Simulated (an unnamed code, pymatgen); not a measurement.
## Indexing a powder pattern

A single-phase powder gives the lines below with neutrons of λ = 1.225 Å. Its formula is Nb2V3Ga3.

Simulated with pymatgen: kinematic powder neutron diffraction, constant wavelength, bound coherent scattering lengths of natural elements, Lorentz factor 1/(sin² θ cos θ), nuclear scattering alone; no thermal factor. Listed are lines of intensity 0.5 or more between 5° and 45°.

2θ in degrees (relative intensity): 8.465 (16), 16.976 (4.6), 18.778 (6.7), 20.629 (53), 25.418 (7.4), 25.583 (1.7), 26.677 (3.8), 28.035 (6.0), 31.791 (100), 31.926 (23), 34.340 (22), 37.297 (3.8), 38.085 (36), 39.085 (3.4), 39.423 (3.3), 41.967 (3.3), 42.788 (2.8), 43.309 (0.8), 43.699 (26), 44.007 (3.0)

Find the lattice, the cell and the symmetry.

The lines index on tetragonal axes, where 1/d² = (h² + k²)/a² + l²/c². Least squares over the listed lines gives 1/a² = 0.070937 and 1/c² = 0.014519 Å⁻².

| 2θ (°) | 1/d² obs | hkl | 1/d² calc |
| --- | --- | --- | --- |
| 8.465 | 0.01452 | 001 | 0.01452 |
| 16.976 | 0.05807 | 002 | 0.05807 |
| 18.778 | 0.07094 | 100 | 0.07094 |
| 20.629 | 0.08546 | 101 | 0.08546 |
| 25.418 | 0.12901 | 102 | 0.12901 |
| 25.583 | 0.13066 | 003 | 0.13067 |
| 26.677 | 0.14187 | 110 | 0.14187 |
| 28.035 | 0.15639 | 111 | 0.15639 |
| 31.791 | 0.19995 | 112 | 0.19995 |
| 31.926 | 0.20161 | 103 | 0.20160 |
| 34.340 | 0.23230 | 004 | 0.23230 |
| 37.297 | 0.27255 | 113 | 0.27254 |
| 38.085 | 0.28375 | 200 | 0.28375 |
| 39.085 | 0.29826 | 201 | 0.29827 |
| 39.423 | 0.30324 | 104 | 0.30323 |
| 41.967 | 0.34182 | 202 | 0.34182 |
| 42.788 | 0.35469 | 210 | 0.35469 |
| 43.309 | 0.36296 | 005 | 0.36296 |
| 43.699 | 0.36921 | 211 | 0.36920 |
| 44.007 | 0.37417 | 114 | 0.37417 |

Cell: a = 3.7546 Å, c = 8.2992 Å; volume 117.0 Å³.

In the true structure no condition holds for general hkl: the lattice is primitive. The space group sets no further condition on zones or rows. Absences alone leave P4, P-4, P4/m, P422, P4mm, P-42m, P-4m2 and P4/mmm; intensities must choose among them.

In the model, 1 formula unit of Nb2V3Ga3 fills the cell, 14.6 Å³ a site, density 7.78 g/cm³.

Structure used (Nb2V3Ga3, P-4m2 (no. 115)):

```csv
site,atom,x,y,z
2g,Nb,0,1/2,0.2510
1c,Ga,1/2,1/2,1/2
1a,Ga,0,0,0
1d,Ga,0,0,1/2
1b,V,1/2,1/2,0
2g,V,1/2,0,0.2511
```

The structure is made up (other elements in a known structure type) and was relaxed with DFT (PBEsol) in that symmetry; it need not be stable.

Run times and hardware (Nb2V3Ga3), all on 4 threads of AMD EPYC 9B45 (Zen 5), shared host:

| program | run | level | atoms | k-mesh | cutoff | wall time |
| --- | --- | --- | --- | --- | --- | --- |
| pymatgen | neutron powder pattern | – | – | – | – | 0.76 s |
| unnamed code | cell relaxation | PBEsol, spin-polarised | 8 | 7×7×3 | 420 eV | 21 s |

[Logs are printed without paths, hosts, clocks, repeated set-up lines and the standing remarks that a program may print on its own settings, such as how far it seeks lower states.]

[A formula made up here can match a known compound.]
